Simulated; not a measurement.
# C on Mg(0001): change of the work function, part 2 of 4

How does C on the fcc site change the work function of Mg(0001) as the layer fills?

Plane-wave DFT, PBE, built-in PAW.

So far, work function, upper face (eV): step 2 (the clean slab) 3.79.

## (3) Adsorbate added, k-mesh 4×4×1, coverage 0.111 ML

System of this step: C/Mg(0001). The cell holds 37 atoms: 36 Mg and 1 C. Its edges and angles: a = 9.630 Å, b = 9.630 Å, c = 27.098 Å, α = 90.0°, β = 90.0°, γ = 60.0°. Vacuum lies along c.

The clean slab as it ended is repeated in the plane and the adsorbate is set on one face; the cell's size fixes the coverage, and the k-mesh shrinks with it to keep the sampling density about even. Adsorbate and upper layers relax, since the dipole depends on the height.

File input.yaml:

```yaml
crystal:
  lattice:
    - [9.6299999999, 0.0, 0.0]
    - [4.815, 8.3398246384, 0.0]
    - [0.0, 0.0, 27.0976354405]
  atoms:
    - { symbol: Mg, position: [0.2222222222, 0.2222222222, 0.3321323006] }
    - { symbol: Mg, position: [0.0, 0.0, 0.4283222433] }
    - { symbol: Mg, position: [0.2222222222, 0.2222222222, 0.5247003011] }
    - { symbol: Mg, position: [0.0, 0.0, 0.621760774] }
    - { symbol: Mg, position: [0.2222222222, 0.5555555556, 0.3321323006] }
    - { symbol: Mg, position: [0.0, 0.3333333333, 0.4283222433] }
    - { symbol: Mg, position: [0.2222222222, 0.5555555556, 0.5247003011] }
    - { symbol: Mg, position: [0.0, 0.3333333333, 0.621760774] }
    - { symbol: Mg, position: [0.2222222222, 0.8888888889, 0.3321323006] }
    - { symbol: Mg, position: [0.0, 0.6666666667, 0.4283222433] }
    - { symbol: Mg, position: [0.2222222222, 0.8888888889, 0.5247003011] }
    - { symbol: Mg, position: [0.0, 0.6666666667, 0.621760774] }
    - { symbol: Mg, position: [0.5555555556, 0.2222222222, 0.3321323006] }
    - { symbol: Mg, position: [0.3333333333, 0.0, 0.4283222433] }
    - { symbol: Mg, position: [0.5555555556, 0.2222222222, 0.5247003011] }
    - { symbol: Mg, position: [0.3333333333, 0.0, 0.621760774] }
    - { symbol: Mg, position: [0.5555555556, 0.5555555556, 0.3321323006] }
    - { symbol: Mg, position: [0.3333333333, 0.3333333333, 0.4283222433] }
    - { symbol: Mg, position: [0.5555555556, 0.5555555556, 0.5247003011] }
    - { symbol: Mg, position: [0.3333333333, 0.3333333333, 0.621760774] }
    - { symbol: Mg, position: [0.5555555556, 0.8888888889, 0.3321323006] }
    - { symbol: Mg, position: [0.3333333333, 0.6666666667, 0.4283222433] }
    - { symbol: Mg, position: [0.5555555556, 0.8888888889, 0.5247003011] }
    - { symbol: Mg, position: [0.3333333333, 0.6666666667, 0.621760774] }
    - { symbol: Mg, position: [0.8888888889, 0.2222222222, 0.3321323006] }
    - { symbol: Mg, position: [0.6666666667, 0.0, 0.4283222433] }
    - { symbol: Mg, position: [0.8888888889, 0.2222222222, 0.5247003011] }
    - { symbol: Mg, position: [0.6666666667, 0.0, 0.621760774] }
    - { symbol: Mg, position: [0.8888888889, 0.5555555556, 0.3321323006] }
    - { symbol: Mg, position: [0.6666666667, 0.3333333333, 0.4283222433] }
    - { symbol: Mg, position: [0.8888888889, 0.5555555556, 0.5247003011] }
    - { symbol: Mg, position: [0.6666666667, 0.3333333333, 0.621760774] }
    - { symbol: Mg, position: [0.8888888889, 0.8888888889, 0.3321323006] }
    - { symbol: Mg, position: [0.6666666667, 0.6666666667, 0.4283222433] }
    - { symbol: Mg, position: [0.8888888889, 0.8888888889, 0.5247003011] }
    - { symbol: Mg, position: [0.6666666667, 0.6666666667, 0.621760774] }
    - { symbol: C, position: [0.1111111111, 0.1111111111, 0.6678676994] }
kpoints:
  mp_grid: { grid: [4, 4, 1] }
hamiltonian:
  xc: pbe
scf:
  occupations: { method: fermi_dirac, width: 0.1 }
  convergence: { dr2_threshold: 1.0e-08 }
efield:
  axis: 3
  dipole_correction: true
  ramp_position: 0.97
  ramp_width: 0.06
relax:
  f_tol: 0.02
  max_steps: 60
  constraints:
    - { sites: [0, 1, 4, 5, 8, 9, 12, 13, 16, 17, 20, 21, 24, 25, 28, 29, 32, 33] }
output:
  write_potential: true
  write_density: true
  volumetric_format: npy
```

Launch:

```
$ dft run input.yaml --threads 4 --pin off --max-ram 16384MiB --backend cpu --events-out ev --progress --plain --runs-dir out
```

Numbers of over 12 decimals in the logs are rounded to 6 here.

Output:

```text
[...]
Crystal: 37 atoms, lattice volume = 2176.279 Å³
Basis set: ecut = 420 eV, 42553 PW (Γ), exchange–correlation on 144×144×384 points (8 copies of the dense FFT grid, shifted against one another)
Bands: 219, of which v1, the nominal top of the filled ones, is band 182 counted from 1 (181 counted from 0)
Symmetry: 6 space group operations
[...]
k-points: 4 of 16 (time reversal used)
[...]
SCF iter   1: F=—  HF=-69498.773159 eV  |F-HF|=—  |Δ(HF+E_count)|=         —  Δρ=9.36e-4  dr2=4.91e-1  ethr=1.77e-3  p=-0.324 e·Å  D=-2.69e-2 V/Å  ΔV_dip=0.73 eV  dr2_dipole=2.39e-1  V_vac-E_F(+/−)=4.47/3.74 eV  ⟨swp⟩=15.8  Hψ=5356  notcnv=0  defer=10
[...]
SCF iter   8: F=-69498.755701 eV  HF=-69498.755701 eV  |F-HF|=4.67e-9  |Δ(HF+E_count)|=   4.37e-8  Δρ=2.03e-7  dr2=1.53e-9  ethr=2.75e-12  p=-0.239 e·Å  D=-1.99e-2 V/Å  ΔV_dip=0.54 eV  dr2_dipole=5.95e-11  V_vac-E_F(+/−)=4.29/3.75 eV  ⟨swp⟩=9.0  Hψ=4449  notcnv=0
SCF 1 converged in 8 iterations: F = -69498.755701 eV  dr2 = 1.53e-9
[...]
relax step   1: F+E_penalty+E_count = -69498.75570102 eV  Δ(F+E_penalty+E_count) = +0.000e0 eV  max|allowed force component| = 1.438e0 eV/Å  Δτ_max = 0.0000 Å  (8 SCF iters, accepted)
[...]
SCF iter   1: F=—  HF=-69499.046260 eV  |F-HF|=—  |Δ(HF+E_count)|=         —  Δρ=3.16e-3  dr2=5.70e-1  ethr=1.35e-4  p=-0.239 e·Å  D=-1.99e-2 V/Å  ΔV_dip=0.54 eV  dr2_dipole=4.48e-2  V_vac-E_F(+/−)=4.31/3.77 eV  ⟨swp⟩=1.0  Hψ=2720  notcnv=0  defer=8
[...]
eigensolver tolerance schedule calibrated: the retry pair's looser diagonalisation under-reported the residual by θ = 0.14 (0.10/decade); ethr = c·dr2/N_el runs at the constant in force after the calibration composes with the one it found (an armed cap, an earlier calibration), c = 9.7e-2
[...]
SCF iter   2: F=—  HF=-69498.995523 eV  |F-HF|=—  |Δ(HF+E_count)|=   5.07e-2  Δρ=2.11e-3  dr2=2.23e-1  ethr=1.35e-4  p=-0.207 e·Å  D=-1.72e-2 V/Å  ΔV_dip=0.47 eV  dr2_dipole=1.57e-2  V_vac-E_F(+/−)=4.21/3.75 eV  ⟨swp⟩=2.0  Hψ=1145  notcnv=0  defer=8
[...]
SCF iter   8: F=-69498.983176 eV  HF=-69498.983176 eV  |F-HF|=8.28e-9  |Δ(HF+E_count)|=   1.10e-7  Δρ=3.19e-7  dr2=4.89e-9  ethr=2.67e-12  p=-0.195 e·Å  D=-1.62e-2 V/Å  ΔV_dip=0.44 eV  dr2_dipole=2.98e-10  V_vac-E_F(+/−)=4.19/3.75 eV  ⟨swp⟩=9.0  Hψ=4598  notcnv=0
SCF 2 converged in 8 iterations: F = -69498.983176 eV  dr2 = 4.89e-9
[...]
relax step   2: F+E_penalty+E_count = -69498.98317585 eV  Δ(F+E_penalty+E_count) = -2.275e-1 eV  max|allowed force component| = 9.447e-1 eV/Å  Δτ_max = 0.1937 Å  (8 SCF iters, accepted)
SCF iter   1: F=—  HF=-69499.229308 eV  |F-HF|=—  |Δ(HF+E_count)|=         —  Δρ=4.17e-3  dr2=1.03e0  ethr=1.36e-3  p=-0.195 e·Å  D=-1.62e-2 V/Å  ΔV_dip=0.44 eV  dr2_dipole=6.65e-2  V_vac-E_F(+/−)=4.21/3.77 eV  ⟨swp⟩=3.0  Hψ=1647  notcnv=0  defer=9
[...]
SCF iter   8: F=-69499.117017 eV  HF=-69499.117017 eV  |F-HF|=4.73e-9  |Δ(HF+E_count)|=   7.35e-8  Δρ=2.65e-7  dr2=1.61e-9  ethr=2.75e-12  p=-0.152 e·Å  D=-1.26e-2 V/Å  ΔV_dip=0.34 eV  dr2_dipole=6.42e-12  V_vac-E_F(+/−)=4.09/3.75 eV  ⟨swp⟩=9.0  Hψ=4466  notcnv=0
SCF 3 converged in 8 iterations: F = -69499.117017 eV  dr2 = 1.61e-9
relax step   3: F+E_penalty+E_count = -69499.11701744 eV  Δ(F+E_penalty+E_count) = -1.338e-1 eV  max|allowed force component| = 2.394e-1 eV/Å  Δτ_max = 0.1947 Å  (8 SCF iters, accepted)
[... from here on, the SCF cycles and remarks between the steps are left out ...]
relax step   4: F+E_penalty+E_count = -69499.21144878 eV  Δ(F+E_penalty+E_count) = -9.443e-2 eV  max|allowed force component| = 3.754e-1 eV/Å  Δτ_max = 0.1950 Å  (8 SCF iters, accepted)
relax step   5: F+E_penalty+E_count = -69499.30642778 eV  Δ(F+E_penalty+E_count) = -9.498e-2 eV  max|allowed force component| = 5.182e-1 eV/Å  Δτ_max = 0.1961 Å  (7 SCF iters, accepted)
relax step   6: F+E_penalty+E_count = -69499.43413570 eV  Δ(F+E_penalty+E_count) = -1.277e-1 eV  max|allowed force component| = 7.313e-1 eV/Å  Δτ_max = 0.1981 Å  (7 SCF iters, accepted)
relax step   7: F+E_penalty+E_count = -69499.61264676 eV  Δ(F+E_penalty+E_count) = -1.785e-1 eV  max|allowed force component| = 9.850e-1 eV/Å  Δτ_max = 0.1977 Å  (7 SCF iters, accepted)
relax step   8: F+E_penalty+E_count = -69499.84951868 eV  Δ(F+E_penalty+E_count) = -2.369e-1 eV  max|allowed force component| = 1.236e0 eV/Å  Δτ_max = 0.1951 Å  (7 SCF iters, accepted)
relax step   9: F+E_penalty+E_count = -69500.13811035 eV  Δ(F+E_penalty+E_count) = -2.886e-1 eV  max|allowed force component| = 1.415e0 eV/Å  Δτ_max = 0.1913 Å  (7 SCF iters, accepted)
relax step  10: F+E_penalty+E_count = -69500.46394752 eV  Δ(F+E_penalty+E_count) = -3.258e-1 eV  max|allowed force component| = 1.421e0 eV/Å  Δτ_max = 0.1929 Å  (7 SCF iters, accepted)
relax step  11: F+E_penalty+E_count = -69500.77923042 eV  Δ(F+E_penalty+E_count) = -3.153e-1 eV  max|allowed force component| = 1.132e0 eV/Å  Δτ_max = 0.1954 Å  (7 SCF iters, accepted)
relax step  12: F+E_penalty+E_count = -69501.00401151 eV  Δ(F+E_penalty+E_count) = -2.248e-1 eV  max|allowed force component| = 4.824e-1 eV/Å  Δτ_max = 0.1949 Å  (7 SCF iters, accepted)
relax step  13: F+E_penalty+E_count = -69501.11905717 eV  Δ(F+E_penalty+E_count) = -1.150e-1 eV  max|allowed force component| = 9.888e-2 eV/Å  Δτ_max = 0.2000 Å  (8 SCF iters, accepted)
SCF iter   1: F=—  HF=-69501.165362 eV  |F-HF|=—  |Δ(HF+E_count)|=         —  Δρ=1.42e-3  dr2=1.35e-1  ethr=5.25e-4  p=0.023 e·Å  D=1.88e-3 V/Å  ΔV_dip=-0.05 eV  dr2_dipole=4.74e-3  V_vac-E_F(+/−)=3.73/3.78 eV  ⟨swp⟩=5.5  Hψ=1861  notcnv=0  defer=6
[...]
SCF iter   7: F=-69501.143501 eV  HF=-69501.143501 eV  |F-HF|=1.02e-8  |Δ(HF+E_count)|=   1.61e-7  Δρ=4.17e-7  dr2=5.68e-9  ethr=2.75e-12  p=0.019 e·Å  D=1.55e-3 V/Å  ΔV_dip=-0.04 eV  dr2_dipole=1.28e-10  V_vac-E_F(+/−)=3.73/3.78 eV  ⟨swp⟩=8.0  Hψ=5767  notcnv=0
SCF 14 converged in 7 iterations: F = -69501.143501 eV  dr2 = 5.68e-9
relax step  14: F+E_penalty+E_count = -69501.14350085 eV  Δ(F+E_penalty+E_count) = -2.444e-2 eV  max|allowed force component| = 1.893e-2 eV/Å  Δτ_max = 0.1138 Å  (7 SCF iters, accepted)
NSCF: frozen V_eff on 4 k-points
[...]
SCF converged after 7 iterations
Free energy (F): -69501.143501 eV
[...]
Internal energy: -69500.520941 eV  (E = F + TS)
E sigma→0 (E₀):  -69500.832221 eV
Entropy (-TS):   -0.622559 eV (-16.826 meV/atom)
Fermi energy:    -0.091901 eV
Dipole field:    D = 0.001549 V/Å  (p = 0.018631 e·Å, saw-weighted, corrected)
Work function:   Φ+ = 3.7334 eV   Φ− = 3.7753 eV
[...]
--- Forces (eV/Å), atoms counted from 1 ---
  atom   1  Mg     0.03034452     0.01751942    -0.03148692
  atom   2  Mg    -0.00218069    -0.00125902     0.02948385
  atom   3  Mg     0.00682174     0.00393853     0.00017463
  atom   4  Mg    -0.00525571    -0.00303439     0.01893176
  atom   5  Mg     0.00908828    -0.00524712    -0.05146394
  atom   6  Mg     0.00000000     0.00251805     0.02948385
  atom   7  Mg     0.00521418    -0.00301041    -0.00221612
  atom   8  Mg     0.00000000     0.00606877     0.01893176
  atom   9  Mg    -0.00000000    -0.03503883    -0.03148692
  atom  10  Mg    -0.00354000     0.00204382    -0.02661459
  atom  11  Mg    -0.00000000    -0.00787707     0.00017463
  atom  12  Mg    -0.00345671     0.00199573    -0.00600560
  atom  13  Mg     0.00000000     0.01049424    -0.05146394
  atom  14  Mg     0.00218069    -0.00125902     0.02948385
  atom  15  Mg     0.00000000     0.00602082    -0.00221612
  atom  16  Mg     0.00525571    -0.00303439     0.01893176
  atom  17  Mg    -0.00908828    -0.00524712    -0.05146394
  atom  18  Mg    -0.02318951    -0.01338847     0.11742782
  atom  19  Mg    -0.00521418    -0.00301041    -0.00221612
  atom  20  Mg    -0.00014831    -0.00008563    -0.01473554
  atom  21  Mg     0.00196228    -0.00113292    -0.02160618
  atom  22  Mg     0.00000000     0.02677693     0.11742782
  atom  23  Mg     0.00540681    -0.00312162    -0.00565168
  atom  24  Mg     0.00000000     0.00017126    -0.01473554
  atom  25  Mg    -0.03034452     0.01751942    -0.03148692
  atom  26  Mg    -0.00000000    -0.00408764    -0.02661459
  atom  27  Mg    -0.00682174     0.00393853     0.00017463
  atom  28  Mg    -0.00000000    -0.00399146    -0.00600560
  atom  29  Mg     0.00000000     0.00226584    -0.02160618
  atom  30  Mg     0.02318951    -0.01338847     0.11742782
  atom  31  Mg     0.00000000     0.00624324    -0.00565168
  atom  32  Mg     0.00014831    -0.00008563    -0.01473554
  atom  33  Mg    -0.00196228    -0.00113292    -0.02160618
  atom  34  Mg     0.00354000     0.00204382    -0.02661459
  atom  35  Mg    -0.00540681    -0.00312162    -0.00565168
  atom  36  Mg     0.00345671     0.00199573    -0.00600560
  atom  37  C      0.00000000    -0.00000000    -0.01865399
  max |Σ_I F_I| component: 5.85e-5 eV/Å
--- Band table (eV) ---
  k-point 0: bands = [... 178 lower, -0.3491, -0.1981, -0.1544, -0.1544, 0.2909, 0.2909, 0.3274, 0.3570, ... 33 higher]
  k-point 1: bands = [... 178 lower, -0.2071, -0.1609, -0.1006, -0.0936, -0.0159, 0.2147, 0.2358, 0.3638, ... 33 higher]
  k-point 2: bands = [... 178 lower, -0.6039, -0.3363, -0.2705, -0.0272, 0.0207, 0.0512, 0.2565, 0.2832, ... 33 higher]
  k-point 3: bands = [... 178 lower, -0.6454, -0.4303, -0.3820, -0.3039, -0.2076, -0.1685, 0.0163, 0.2662, ... 33 higher]
--- Relaxed structure (14 steps of the walk, 14 accepted, 0 SCFs on fresh bases) ---
  F+E_penalty+E_count = -69501.14350085 eV   max|allowed force component| = 1.893e-2 eV/Å
  atoms:
    - { symbol: Mg, position: [0.222222, 0.222222, 0.332132] }
    - { symbol: Mg, position: [1.1111101403313757e-11, 1.1111101403313755e-11, 0.428322] }
    - { symbol: Mg, position: [0.219380, 0.219380, 0.526991] }
    - { symbol: Mg, position: [-0.00141239, -0.00141239, 0.619571] }
    - { symbol: Mg, position: [0.222222, 0.555556, 0.332132] }
    - { symbol: Mg, position: [1.1111112030448567e-11, 0.333333, 0.428322] }
    - { symbol: Mg, position: [0.222031, 0.555651, 0.526248] }
    - { symbol: Mg, position: [-0.00141239, 0.336158, 0.619571] }
    - { symbol: Mg, position: [0.222222, 0.888889, 0.332132] }
    - { symbol: Mg, position: [-2.2222224060897133e-11, 0.666667, 0.428322] }
    - { symbol: Mg, position: [0.219380, 0.894573, 0.526991] }
    - { symbol: Mg, position: [0.000445988, 0.666444, 0.621894] }
    - { symbol: Mg, position: [0.555556, 0.222222, 0.332132] }
    - { symbol: Mg, position: [0.333333, 1.1111101403313755e-11, 0.428322] }
    - { symbol: Mg, position: [0.555651, 0.222031, 0.526248] }
    - { symbol: Mg, position: [0.336158, -0.00141239, 0.619571] }
    - { symbol: Mg, position: [0.555556, 0.555556, 0.332132] }
    - { symbol: Mg, position: [0.333333, 0.333333, 0.428322] }
    - { symbol: Mg, position: [0.555651, 0.555651, 0.526248] }
    - { symbol: Mg, position: [0.336215, 0.336215, 0.625614] }
    - { symbol: Mg, position: [0.555556, 0.888889, 0.332132] }
    - { symbol: Mg, position: [0.333333, 0.666667, 0.428322] }
    - { symbol: Mg, position: [0.561244, 0.886045, 0.523326] }
    - { symbol: Mg, position: [0.336215, 0.660904, 0.625614] }
    - { symbol: Mg, position: [0.888889, 0.222222, 0.332132] }
    - { symbol: Mg, position: [0.666667, -2.222223468803194e-11, 0.428322] }
    - { symbol: Mg, position: [0.894573, 0.219380, 0.526991] }
    - { symbol: Mg, position: [0.666444, 0.000445988, 0.621894] }
    - { symbol: Mg, position: [0.888889, 0.555556, 0.332132] }
    - { symbol: Mg, position: [0.666667, 0.333333, 0.428322] }
    - { symbol: Mg, position: [0.886045, 0.561244, 0.523326] }
    - { symbol: Mg, position: [0.660904, 0.336215, 0.625614] }
    - { symbol: Mg, position: [0.888889, 0.888889, 0.332132] }
    - { symbol: Mg, position: [0.666667, 0.666667, 0.428322] }
    - { symbol: Mg, position: [0.886045, 0.886045, 0.523326] }
    - { symbol: Mg, position: [0.666444, 0.666444, 0.621894] }
    - { symbol: C, position: [0.111111, 0.111111, 0.577136] }
```

Wall time 14 min (4 threads of Arm Neoverse V1, shared host); peak memory 7.7 GiB.

The steps of the relaxation:

| step | energy less that of the first step (eV) | largest force component (eV/Å) |
| --- | --- | --- |
| 1 | 0.0000 | 1.4383 |
| 2 | -0.2275 | 0.9447 |
| 3 | -0.3613 | 0.2394 |
| 4 | -0.4557 | 0.3754 |
| 5 | -0.5507 | 0.5182 |
| 6 | -0.6784 | 0.7313 |
| 7 | -0.8569 | 0.9850 |
| 8 | -1.0938 | 1.2365 |
| 9 | -1.3824 | 1.4147 |
| 10 | -1.7082 | 1.4210 |
| 11 | -2.0235 | 1.1323 |
| 12 | -2.2483 | 0.4824 |
| 13 | -2.3634 | 0.0989 |
| 14 | -2.3878 | 0.0189 |

Forces are held to the 6 operations that the run works with; a distortion that breaks them can't arise in this run.

The atoms that moved most (Å):

| atom | dx | dy | dz | length |
| --- | --- | --- | --- | --- |
| C37 | 0.000 | 0.000 | -2.459 | 2.459 |
| Mg32 | -0.042 | 0.024 | 0.104 | 0.115 |
| Mg24 | 0.000 | -0.048 | 0.104 | 0.115 |
| Mg20 | 0.042 | 0.024 | 0.104 | 0.115 |
| Mg27 | 0.041 | -0.024 | 0.062 | 0.078 |
| Mg3 | -0.041 | -0.024 | 0.062 | 0.078 |
| Mg11 | 0.000 | 0.047 | 0.062 | 0.078 |
| Mg4 | -0.020 | -0.012 | -0.059 | 0.064 |

The relaxed structure:

```cif
data_structure
_symmetry_space_group_name_H-M 'P 1'
_symmetry_Int_Tables_number 1
_cell_length_a 9.6300
_cell_length_b 9.6300
_cell_length_c 27.0976
_cell_angle_alpha 90.000
_cell_angle_beta 90.000
_cell_angle_gamma 60.000
_cell_volume 2176.28
loop_
_atom_site_label
_atom_site_type_symbol
_atom_site_fract_x
_atom_site_fract_y
_atom_site_fract_z
_atom_site_occupancy
Mg1 Mg 0.22222 0.22222 0.33213 1
Mg2 Mg 0.00000 0.00000 0.42832 1
Mg3 Mg 0.21938 0.21938 0.52699 1
Mg4 Mg 0.99859 0.99859 0.61957 1
Mg5 Mg 0.22222 0.55556 0.33213 1
Mg6 Mg 0.00000 0.33333 0.42832 1
Mg7 Mg 0.22203 0.55565 0.52625 1
Mg8 Mg 0.99859 0.33616 0.61957 1
Mg9 Mg 0.22222 0.88889 0.33213 1
Mg10 Mg 0.00000 0.66667 0.42832 1
Mg11 Mg 0.21938 0.89457 0.52699 1
Mg12 Mg 0.00045 0.66644 0.62189 1
Mg13 Mg 0.55556 0.22222 0.33213 1
Mg14 Mg 0.33333 0.00000 0.42832 1
Mg15 Mg 0.55565 0.22203 0.52625 1
Mg16 Mg 0.33616 0.99859 0.61957 1
Mg17 Mg 0.55556 0.55556 0.33213 1
Mg18 Mg 0.33333 0.33333 0.42832 1
Mg19 Mg 0.55565 0.55565 0.52625 1
Mg20 Mg 0.33621 0.33621 0.62561 1
Mg21 Mg 0.55556 0.88889 0.33213 1
Mg22 Mg 0.33333 0.66667 0.42832 1
Mg23 Mg 0.56124 0.88604 0.52333 1
Mg24 Mg 0.33621 0.66090 0.62561 1
Mg25 Mg 0.88889 0.22222 0.33213 1
Mg26 Mg 0.66667 0.00000 0.42832 1
Mg27 Mg 0.89457 0.21938 0.52699 1
Mg28 Mg 0.66644 0.00045 0.62189 1
Mg29 Mg 0.88889 0.55556 0.33213 1
Mg30 Mg 0.66667 0.33333 0.42832 1
Mg31 Mg 0.88604 0.56124 0.52333 1
Mg32 Mg 0.66090 0.33621 0.62561 1
Mg33 Mg 0.88889 0.88889 0.33213 1
Mg34 Mg 0.66667 0.66667 0.42832 1
Mg35 Mg 0.88604 0.88604 0.52333 1
Mg36 Mg 0.66644 0.66644 0.62189 1
C37 C 0.11111 0.11111 0.57714 1
```

Numbers from this step:

```
energy at zero smearing        : -69500.8322 eV
work function, upper face      : 3.733 eV
work function, lower face      : 3.775 eV
dipole along the normal        : 0.01863 e·Å
step between the vacuum levels : -0.04198 eV
```

Running mean over 2.60652 Å of the planar mean; the ramp of the sawtooth is left out. Table of electron's electrostatic potential energy less the Fermi level by z:

z (Å), electron's electrostatic potential energy less the Fermi level (eV) and a bar from the least value:
```
        4       3.77 ##############################
        5       3.76 ##############################
        6       3.63 #############################
        7       2.59 ##########################
        8      -2.09 ########
        9      -4.01 #
       10      -4.03 #
       11      -4.02 #
       12      -3.99 #
       13      -3.87 #
       14      -4.04 #
       15      -4.27 
       16      -4.25 
       17      -4.08 #
       18      -1.42 ###########
       19       2.80 ##########################
       20       3.62 #############################
       21       3.72 ##############################
       22       3.73 ##############################
       23       3.73 ##############################
```

The relaxation took 14 steps and lowered the energy by 2.4 eV; the largest force on the free atoms ends at 0.019 eV/Å.

The covered face has 3.73 eV, -0.05 eV against the clean one; the bare back face has moved by -0.02 eV, a measure of how thin the slab is. The added atoms end 1.3 Å under the highest substrate atom on average, so this is no overlayer any more.

[end of part 2 of 4]

[Logs are printed without paths, hosts, clocks, repeated set-up lines and the standing remarks that a program may print on its own settings, such as how far it seeks lower states.]

[Hosts, paths, dates, database ids (printed as entryN), source tags and the programs' standing remarks are cut or masked in the printed files.]

[Maps of the electrostatic potential energy from the program leave out the sawtooth potential of an applied field or a dipole correction, so their vacuum need not be flat; planar profiles and work functions include it.]
